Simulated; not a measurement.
# O on Hf(0001): change of the work function, part 2 of 5

Wanted: Δφ(θ) for O/Hf(0001), starting from the fcc site.

Plane-wave DFT, PBE, built-in PAW (the session's first sound run).

So far, work function, upper face (eV): step 2 (the clean slab) 4.33.

### 3. The covered slab, k-mesh 4×4×1, coverage 0.111 ML

System of this step: O/Hf(0001). The cell holds 37 atoms: 36 Hf and 1 O. Cell: a = 9.600 Å, b = 9.600 Å, c = 27.099 Å, α = 90.0°, β = 90.0°, γ = 60.0°. Vacuum lies along c.

The clean slab as it ended is repeated in the plane and the adsorbate is set on one face; the cell's size fixes the coverage, and the k-mesh shrinks with it to keep the sampling density about even. Adsorbate and upper layers relax, since the dipole depends on the height.

input.yaml

```yaml
crystal:
  lattice:
    - [9.6, 0.0, 0.0]
    - [4.8, 8.3138438763, 0.0]
    - [0.0, 0.0, 27.0994672714]
  atoms:
    - { symbol: Hf, position: [0.2222222222, 0.2222222222, 0.3321098496] }
    - { symbol: Hf, position: [0.0, 0.0, 0.4255138997] }
    - { symbol: Hf, position: [0.2222222222, 0.2222222222, 0.5230419311] }
    - { symbol: Hf, position: [0.0, 0.0, 0.6107855826] }
    - { symbol: Hf, position: [0.2222222222, 0.5555555556, 0.3321098496] }
    - { symbol: Hf, position: [0.0, 0.3333333333, 0.4255138997] }
    - { symbol: Hf, position: [0.2222222222, 0.5555555556, 0.5230419311] }
    - { symbol: Hf, position: [0.0, 0.3333333333, 0.6107855826] }
    - { symbol: Hf, position: [0.2222222222, 0.8888888889, 0.3321098496] }
    - { symbol: Hf, position: [0.0, 0.6666666667, 0.4255138997] }
    - { symbol: Hf, position: [0.2222222222, 0.8888888889, 0.5230419311] }
    - { symbol: Hf, position: [0.0, 0.6666666667, 0.6107855826] }
    - { symbol: Hf, position: [0.5555555556, 0.2222222222, 0.3321098496] }
    - { symbol: Hf, position: [0.3333333333, 0.0, 0.4255138997] }
    - { symbol: Hf, position: [0.5555555556, 0.2222222222, 0.5230419311] }
    - { symbol: Hf, position: [0.3333333333, 0.0, 0.6107855826] }
    - { symbol: Hf, position: [0.5555555556, 0.5555555556, 0.3321098496] }
    - { symbol: Hf, position: [0.3333333333, 0.3333333333, 0.4255138997] }
    - { symbol: Hf, position: [0.5555555556, 0.5555555556, 0.5230419311] }
    - { symbol: Hf, position: [0.3333333333, 0.3333333333, 0.6107855826] }
    - { symbol: Hf, position: [0.5555555556, 0.8888888889, 0.3321098496] }
    - { symbol: Hf, position: [0.3333333333, 0.6666666667, 0.4255138997] }
    - { symbol: Hf, position: [0.5555555556, 0.8888888889, 0.5230419311] }
    - { symbol: Hf, position: [0.3333333333, 0.6666666667, 0.6107855826] }
    - { symbol: Hf, position: [0.8888888889, 0.2222222222, 0.3321098496] }
    - { symbol: Hf, position: [0.6666666667, 0.0, 0.4255138997] }
    - { symbol: Hf, position: [0.8888888889, 0.2222222222, 0.5230419311] }
    - { symbol: Hf, position: [0.6666666667, 0.0, 0.6107855826] }
    - { symbol: Hf, position: [0.8888888889, 0.5555555556, 0.3321098496] }
    - { symbol: Hf, position: [0.6666666667, 0.3333333333, 0.4255138997] }
    - { symbol: Hf, position: [0.8888888889, 0.5555555556, 0.5230419311] }
    - { symbol: Hf, position: [0.6666666667, 0.3333333333, 0.6107855826] }
    - { symbol: Hf, position: [0.8888888889, 0.8888888889, 0.3321098496] }
    - { symbol: Hf, position: [0.6666666667, 0.6666666667, 0.4255138997] }
    - { symbol: Hf, position: [0.8888888889, 0.8888888889, 0.5230419311] }
    - { symbol: Hf, position: [0.6666666667, 0.6666666667, 0.6107855826] }
    - { symbol: O, position: [0.1111111111, 0.1111111111, 0.6678901504] }
kpoints:
  mp_grid: { grid: [4, 4, 1] }
hamiltonian:
  xc: pbe
scf:
  occupations: { method: fermi_dirac, width: 0.1 }
  convergence: { dr2_threshold: 1.0e-08 }
efield:
  axis: 3
  dipole_correction: true
  ramp_position: 0.97
  ramp_width: 0.06
relax:
  f_tol: 0.02
  max_steps: 60
  constraints:
    - { sites: [0, 1, 4, 5, 8, 9, 12, 13, 16, 17, 20, 21, 24, 25, 28, 29, 32, 33] }
output:
  bader: true
  write_potential: true
  write_density: true
  volumetric_format: npy
```

Started as:

```bash
> dft run input.yaml --threads 4 --pin off --max-ram 12288MiB --backend cpu --events-out ev --progress --plain --runs-dir out
```

Numbers of over 12 decimals in the logs are rounded to 6 here.

The program printed:

```text
[...]
Crystal: 37 atoms, lattice volume = 2162.887 Å³
Basis set: ecut = 420 eV, 42121 PW (Γ), exchange–correlation on 144×144×384 points (8 copies of the dense FFT grid, shifted against one another)
Bands: 566, of which v1, the nominal top of the filled ones, is band 471 counted from 1 (470 counted from 0)
Symmetry: 6 space group operations
[...]
k-points: 4 of 16 (time reversal used)
[...]
SCF iter   1: F=—  HF=-566521.776171 eV  |F-HF|=—  |Δ(HF+E_count)|=         —  Δρ=6.43e-3  dr2=1.88e1  ethr=1.77e-3  p=-0.139 e·Å  D=-1.16e-2 V/Å  ΔV_dip=0.31 eV  dr2_dipole=4.12e-1  V_vac-E_F(+/−)=4.76/4.45 eV  ⟨swp⟩=6.0  Hψ=8324  notcnv=0  defer=43
[...]
SCF iter  12: F=-566521.335773 eV  HF=-566521.335772 eV  |F-HF|=2.19e-8  |Δ(HF+E_count)|=   4.78e-8  Δρ=2.10e-7  dr2=1.50e-9  ethr=1.06e-12  p=-0.064 e·Å  D=-5.33e-3 V/Å  ΔV_dip=0.14 eV  dr2_dipole=5.26e-12  V_vac-E_F(+/−)=4.52/4.37 eV  ⟨swp⟩=10.8  Hψ=21950  notcnv=0
SCF 1 converged in 12 iterations: F = -566521.335773 eV  dr2 = 1.50e-9
[...]
relax step   1: F+E_penalty+E_count = -566521.33577250 eV  Δ(F+E_penalty+E_count) = +0.000e0 eV  max|allowed force component| = 4.354e0 eV/Å  Δτ_max = 0.0000 Å  (12 SCF iters, accepted)
[...]
SCF iter  11: F=-566522.470035 eV  HF=-566522.470035 eV  |F-HF|=4.31e-9  |Δ(HF+E_count)|=   1.56e-8  Δρ=2.67e-7  dr2=4.33e-9  ethr=1.06e-12  p=0.021 e·Å  D=1.77e-3 V/Å  ΔV_dip=-0.05 eV  dr2_dipole=5.93e-10  V_vac-E_F(+/−)=4.33/4.37 eV  ⟨swp⟩=12.0  Hψ=19962  notcnv=0
SCF 2 converged in 11 iterations: F = -566522.470035 eV  dr2 = 4.33e-9
relax step   2: F+E_penalty+E_count = -566522.47003544 eV  Δ(F+E_penalty+E_count) = -1.134e0 eV  max|allowed force component| = 2.847e0 eV/Å  Δτ_max = 0.1949 Å  (11 SCF iters, accepted)
SCF iter   1: F=—  HF=-566522.972844 eV  |F-HF|=—  |Δ(HF+E_count)|=         —  Δρ=2.74e-3  dr2=2.32e-1  ethr=4.67e-4  p=0.021 e·Å  D=1.77e-3 V/Å  ΔV_dip=-0.05 eV  dr2_dipole=6.43e-3  V_vac-E_F(+/−)=4.32/4.37 eV  ⟨swp⟩=4.0  Hψ=5533  notcnv=0  defer=79
[...]
SCF iter  10: F=-566522.900110 eV  HF=-566522.900110 eV  |F-HF|=9.66e-9  |Δ(HF+E_count)|=   4.67e-8  Δρ=2.91e-7  dr2=3.96e-9  ethr=1.06e-12  p=0.070 e·Å  D=5.83e-3 V/Å  ΔV_dip=-0.16 eV  dr2_dipole=2.70e-10  V_vac-E_F(+/−)=4.22/4.37 eV  ⟨swp⟩=11.8  Hψ=21163  notcnv=0
SCF 3 converged in 10 iterations: F = -566522.900110 eV  dr2 = 3.96e-9
relax step   3: F+E_penalty+E_count = -566522.90010985 eV  Δ(F+E_penalty+E_count) = -4.301e-1 eV  max|allowed force component| = 6.648e-1 eV/Å  Δτ_max = 0.1949 Å  (10 SCF iters, accepted)
[...]
relax step   4: F+E_penalty+E_count = -566522.92902267 eV  Δ(F+E_penalty+E_count) = -2.891e-2 eV  max|allowed force component| = 3.238e-1 eV/Å  Δτ_max = 0.1124 Å  (10 SCF iters, accepted)
[...]
relax step   5: F+E_penalty+E_count = -566522.93866267 eV  Δ(F+E_penalty+E_count) = -9.640e-3 eV  max|allowed force component| = 9.875e-2 eV/Å  Δτ_max = 0.0227 Å  (9 SCF iters, accepted)
[...]
relax step   6: F+E_penalty+E_count = -566522.93918365 eV  Δ(F+E_penalty+E_count) = -5.210e-4 eV  max|allowed force component| = 3.169e-2 eV/Å  Δτ_max = 0.0109 Å  (8 SCF iters, accepted)
SCF iter   1: F=—  HF=-566522.939602 eV  |F-HF|=—  |Δ(HF+E_count)|=         —  Δρ=1.51e-4  dr2=2.60e-3  ethr=2.94e-6  p=0.080 e·Å  D=6.67e-3 V/Å  ΔV_dip=-0.18 eV  dr2_dipole=2.68e-8  V_vac-E_F(+/−)=4.19/4.37 eV  ⟨swp⟩=2.0  Hψ=2906  notcnv=0  defer=77
[...]
SCF iter   8: F=-566522.939547 eV  HF=-566522.939547 eV  |F-HF|=3.49e-9  |Δ(HF+E_count)|=   2.99e-8  Δρ=1.80e-7  dr2=1.05e-9  ethr=1.06e-12  p=0.079 e·Å  D=6.64e-3 V/Å  ΔV_dip=-0.18 eV  dr2_dipole=1.25e-11  V_vac-E_F(+/−)=4.19/4.37 eV  ⟨swp⟩=11.0  Hψ=19964  notcnv=0
SCF 7 converged in 8 iterations: F = -566522.939547 eV  dr2 = 1.05e-9
relax step   7: F+E_penalty+E_count = -566522.93954695 eV  Δ(F+E_penalty+E_count) = -3.633e-4 eV  max|allowed force component| = 1.931e-3 eV/Å  Δτ_max = 0.0051 Å  (8 SCF iters, accepted)
NSCF: frozen V_eff on 4 k-points
[...]
SCF converged after 8 iterations
Free energy (F): -566522.939547 eV
[...]
Internal energy: -566521.213087 eV  (E = F + TS)
E sigma→0 (E₀):  -566522.076317 eV
Entropy (-TS):   -1.726460 eV (-46.661 meV/atom)
Fermi energy:    4.868377 eV
Dipole field:    D = 0.006637 V/Å  (p = 0.079333 e·Å, saw-weighted, corrected)
Work function:   Φ+ = 4.1939 eV   Φ− = 4.3738 eV
[...]
--- Forces (eV/Å), atoms counted from 1 ---
  atom   1  Hf     0.01114685     0.00643563     0.64097749
  atom   2  Hf    -0.01550046    -0.00894920    -0.47992764
  atom   3  Hf     0.00167217     0.00096543    -0.00028921
  atom   4  Hf     0.00009518     0.00005495     0.00114867
  atom   5  Hf    -0.00115147     0.00066480     0.66329778
  atom   6  Hf    -0.00000000     0.01789839    -0.47992764
  atom   7  Hf    -0.00056273     0.00032489    -0.00049771
  atom   8  Hf    -0.00000000    -0.00010990     0.00114867
  atom   9  Hf     0.00000000    -0.01287127     0.64097749
  atom  10  Hf    -0.02353758     0.01358943    -0.76646621
  atom  11  Hf    -0.00000000    -0.00193086    -0.00028921
  atom  12  Hf    -0.00085059     0.00049109    -0.00090036
  atom  13  Hf     0.00000000    -0.00132960     0.66329778
  atom  14  Hf     0.01550046    -0.00894920    -0.47992764
  atom  15  Hf     0.00000000    -0.00064979    -0.00049771
  atom  16  Hf    -0.00009518     0.00005495     0.00114867
  atom  17  Hf     0.00115147     0.00066480     0.66329778
  atom  18  Hf    -0.03783195    -0.02184229    -0.70347810
  atom  19  Hf     0.00056273     0.00032489    -0.00049771
  atom  20  Hf    -0.00117346    -0.00067749     0.00096784
  atom  21  Hf     0.00403946    -0.00233218     0.64617434
  atom  22  Hf    -0.00000000     0.04368458    -0.70347810
  atom  23  Hf    -0.00071860     0.00041488    -0.00036870
  atom  24  Hf     0.00000000     0.00135499     0.00096784
  atom  25  Hf    -0.01114685     0.00643563     0.64097749
  atom  26  Hf    -0.00000000    -0.02717885    -0.76646621
  atom  27  Hf    -0.00167217     0.00096543    -0.00028921
  atom  28  Hf     0.00000000    -0.00098218    -0.00090036
  atom  29  Hf     0.00000000     0.00466437     0.64617434
  atom  30  Hf     0.03783195    -0.02184229    -0.70347810
  atom  31  Hf    -0.00000000    -0.00082977    -0.00036870
  atom  32  Hf     0.00117346    -0.00067749     0.00096784
  atom  33  Hf    -0.00403946    -0.00233218     0.64617434
  atom  34  Hf     0.02353758     0.01358943    -0.76646621
  atom  35  Hf     0.00071860     0.00041488    -0.00036870
  atom  36  Hf     0.00085059     0.00049109    -0.00090036
  atom  37  O     -0.00000000    -0.00000000    -0.00192793
  max |Σ_I F_I| component: 1.33e-5 eV/Å
--- Band table (eV) ---
  k-point 0: bands = [... 467 lower, 4.8388, 4.8529, 4.8529, 4.8540, 4.9033, 4.9125, 4.9125, 4.9618, ... 91 higher]
  k-point 1: bands = [... 467 lower, 4.7598, 4.8267, 4.8399, 4.8670, 4.8719, 4.8885, 4.9374, 4.9684, ... 91 higher]
  k-point 2: bands = [... 467 lower, 4.7328, 4.7430, 4.7992, 4.8390, 4.8742, 4.9030, 4.9423, 4.9595, ... 91 higher]
  k-point 3: bands = [... 467 lower, 4.6695, 4.8011, 4.8232, 4.8662, 4.9111, 4.9220, 4.9769, 4.9975, ... 91 higher]
--- Relaxed structure (7 steps of the walk, 7 accepted, 0 SCFs on fresh bases) ---
  F+E_penalty+E_count = -566522.93954695 eV   max|allowed force component| = 1.931e-3 eV/Å
  atoms:
    - { symbol: Hf, position: [0.222222, 0.222222, 0.332110] }
    - { symbol: Hf, position: [1.1111101403313754e-11, 1.1111101403313758e-11, 0.425514] }
    - { symbol: Hf, position: [0.221277, 0.221277, 0.523658] }
    - { symbol: Hf, position: [0.000672493, 0.000672493, 0.614821] }
    - { symbol: Hf, position: [0.222222, 0.555556, 0.332110] }
    - { symbol: Hf, position: [1.1111112030448567e-11, 0.333333, 0.425514] }
    - { symbol: Hf, position: [0.221483, 0.555925, 0.521748] }
    - { symbol: Hf, position: [0.000672493, 0.331988, 0.614821] }
    - { symbol: Hf, position: [0.222222, 0.888889, 0.332110] }
    - { symbol: Hf, position: [-2.2222224060897133e-11, 0.666667, 0.425514] }
    - { symbol: Hf, position: [0.221277, 0.890780, 0.523658] }
    - { symbol: Hf, position: [0.00400673, 0.664663, 0.610427] }
    - { symbol: Hf, position: [0.555556, 0.222222, 0.332110] }
    - { symbol: Hf, position: [0.333333, 1.1111101403313758e-11, 0.425514] }
    - { symbol: Hf, position: [0.555925, 0.221483, 0.521748] }
    - { symbol: Hf, position: [0.331988, 0.000672493, 0.614821] }
    - { symbol: Hf, position: [0.555556, 0.555556, 0.332110] }
    - { symbol: Hf, position: [0.333333, 0.333333, 0.425514] }
    - { symbol: Hf, position: [0.555925, 0.555925, 0.521748] }
    - { symbol: Hf, position: [0.335535, 0.335535, 0.609685] }
    - { symbol: Hf, position: [0.555556, 0.888889, 0.332110] }
    - { symbol: Hf, position: [0.333333, 0.666667, 0.425514] }
    - { symbol: Hf, position: [0.555875, 0.888729, 0.523007] }
    - { symbol: Hf, position: [0.335535, 0.662264, 0.609685] }
    - { symbol: Hf, position: [0.888889, 0.222222, 0.332110] }
    - { symbol: Hf, position: [0.666667, -2.2222234688031943e-11, 0.425514] }
    - { symbol: Hf, position: [0.890780, 0.221277, 0.523658] }
    - { symbol: Hf, position: [0.664663, 0.00400673, 0.610427] }
    - { symbol: Hf, position: [0.888889, 0.555556, 0.332110] }
    - { symbol: Hf, position: [0.666667, 0.333333, 0.425514] }
    - { symbol: Hf, position: [0.888729, 0.555875, 0.523007] }
    - { symbol: Hf, position: [0.662264, 0.335535, 0.609685] }
    - { symbol: Hf, position: [0.888889, 0.888889, 0.332110] }
    - { symbol: Hf, position: [0.666667, 0.666667, 0.425514] }
    - { symbol: Hf, position: [0.888729, 0.888729, 0.523007] }
    - { symbol: Hf, position: [0.664663, 0.664663, 0.610427] }
    - { symbol: O, position: [0.111111, 0.111111, 0.650255] }
--- Bader charges: 37 sites ---
  site symbol  charge [e]  shift [e]
     0     Hf     -0.0583     0.0000
     1     Hf      0.0570     0.0000
     2     Hf      0.1023     0.0000
     3     Hf      0.4582     0.0011
     4     Hf     -0.0576     0.0000
     5     Hf      0.0570     0.0000
     6     Hf      0.1235     0.0000
     7     Hf      0.4582     0.0011
     8     Hf     -0.0583     0.0000
     9     Hf      0.0515     0.0000
    10     Hf      0.1023     0.0000
    11     Hf     -0.1865     0.0000
    12     Hf     -0.0576     0.0000
    13     Hf      0.0570     0.0000
    14     Hf      0.1235     0.0000
    15     Hf      0.4582     0.0011
    16     Hf     -0.0576     0.0000
    17     Hf      0.0461     0.0000
    18     Hf      0.1235     0.0000
    19     Hf     -0.1275     0.0000
    20     Hf     -0.0596     0.0000
    21     Hf      0.0461     0.0000
    22     Hf      0.0910     0.0000
    23     Hf     -0.1275     0.0000
    24     Hf     -0.0583     0.0000
    25     Hf      0.0515     0.0000
    26     Hf      0.1023     0.0000
    27     Hf     -0.1865     0.0000
    28     Hf     -0.0596     0.0000
    29     Hf      0.0461     0.0000
    30     Hf      0.0910     0.0000
    31     Hf     -0.1275     0.0000
    32     Hf     -0.0596     0.0000
    33     Hf      0.0515     0.0000
    34     Hf      0.0910     0.0000
    35     Hf     -0.1865     0.0000
    36      O     -1.3199     0.0034
  estimated error of the sums over rays = 6.5e-4 e
```

Wall time 39 min (4 threads of Arm Neoverse V1, shared host); peak memory 7.2 GiB; 2.6 h of CPU time.

The steps of the relaxation:

```tsv
step	energy less that of the first step (eV)	largest force component (eV/Å)
1	0.0000	4.3543
2	-1.1343	2.8471
3	-1.5643	0.6648
4	-1.5932	0.3238
5	-1.6029	0.0988
6	-1.6034	0.0317
7	-1.6038	0.0019
```

Forces are held to the 6 operations that the run works with; a distortion that breaks them can't arise in this run.

The atoms that moved most (Å):

```tsv
atom	dx	dy	dz	length
O37	0.000	0.000	-0.478	0.478
Hf8	0.000	-0.011	0.109	0.110
Hf16	-0.010	0.006	0.109	0.110
Hf4	0.010	0.006	0.109	0.110
Hf32	-0.032	0.018	-0.030	0.047
Hf24	0.000	-0.037	-0.030	0.047
Hf20	0.032	0.018	-0.030	0.047
Hf19	0.005	0.003	-0.035	0.036
```

The relaxed structure:

```xyz
37
Lattice="9.6000 0.0000 0.0000 4.8000 8.3138 0.0000 0.0000 0.0000 27.0995" Properties=species:S:1:pos:R:3
Hf    3.2000    1.8475    9.0000
Hf    0.0000    0.0000   11.5312
Hf    3.1864    1.8397   14.1908
Hf    0.0097    0.0056   16.6613
Hf    4.8000    4.6188    9.0000
Hf    1.6000    2.7713   11.5312
Hf    4.7947    4.6219   14.1391
Hf    1.6000    2.7601   16.6613
Hf    6.4000    7.3901    9.0000
Hf    3.2000    5.5426   11.5312
Hf    6.4000    7.4058   14.1908
Hf    3.2288    5.5259   16.5423
Hf    6.4000    1.8475    9.0000
Hf    3.2000    0.0000   11.5312
Hf    6.4000    1.8414   14.1391
Hf    3.1903    0.0056   16.6613
Hf    8.0000    4.6188    9.0000
Hf    4.8000    2.7713   11.5312
Hf    8.0053    4.6219   14.1391
Hf    4.8317    2.7896   16.5221
Hf    9.6000    7.3901    9.0000
Hf    6.4000    5.5426   11.5312
Hf    9.6023    7.3888   14.1732
Hf    6.4000    5.5060   16.5221
Hf    9.6000    1.8475    9.0000
Hf    6.4000    0.0000   11.5312
Hf    9.6136    1.8397   14.1908
Hf    6.4000    0.0333   16.5423
Hf   11.2000    4.6188    9.0000
Hf    8.0000    2.7713   11.5312
Hf   11.2000    4.6215   14.1732
Hf    7.9683    2.7896   16.5221
Hf   12.8000    7.3901    9.0000
Hf    9.6000    5.5426   11.5312
Hf   12.7977    7.3888   14.1732
Hf    9.5712    5.5259   16.5423
O     1.6000    0.9238   17.6216
```

Numbers from this step:

```yaml
energy_at_zero_smearing: -566522.0763 eV
work_function_upper_face: 4.194 eV
work_function_lower_face: 4.374 eV
dipole_along_the_normal: 0.07933 e·Å
step_between_the_vacuum_levels: -0.1799 eV
```

Running mean over 2.5312 Å of the planar mean; the ramp of the sawtooth is left out. The electron's electrostatic potential energy less the Fermi level by z:

z (Å), electron's electrostatic potential energy less the Fermi level (eV) and a bar from the least value:
```
        4       4.37 ##############################
        5       4.35 ##############################
        6       4.12 #############################
        7       2.30 #########################
        8      -4.05 #########
        9      -7.41 #
       10      -7.30 #
       11      -7.26 ##
       12      -7.08 ##
       13      -6.69 ###
       14      -7.21 ##
       15      -7.91 
       16      -7.89 
       17      -7.09 ##
       18      -1.43 ################
       19       3.26 ###########################
       20       4.11 #############################
       21       4.19 ##############################
       22       4.19 ##############################
       23       4.19 ##############################
```

The relaxation took 7 steps and lowered the energy by 1.6 eV; the largest force on the free atoms ends at 0.0019 eV/Å.

The covered face has 4.19 eV, -0.13 eV against the clean one; the bare back face has moved by -0.01 eV, a measure of how thin the slab is.

(Continued in part 3 of 5.)

[Logs are printed without paths, hosts, clocks, repeated set-up lines and the standing remarks that a program may print on its own settings, such as how far it seeks lower states.]

[Hosts, paths, dates, database ids (printed as entryN), source tags and the programs' standing remarks are cut or masked in the printed files.]

[Maps of the electrostatic potential energy from the program leave out the sawtooth potential of an applied field or a dipole correction, so their vacuum need not be flat; planar profiles and work functions include it.]
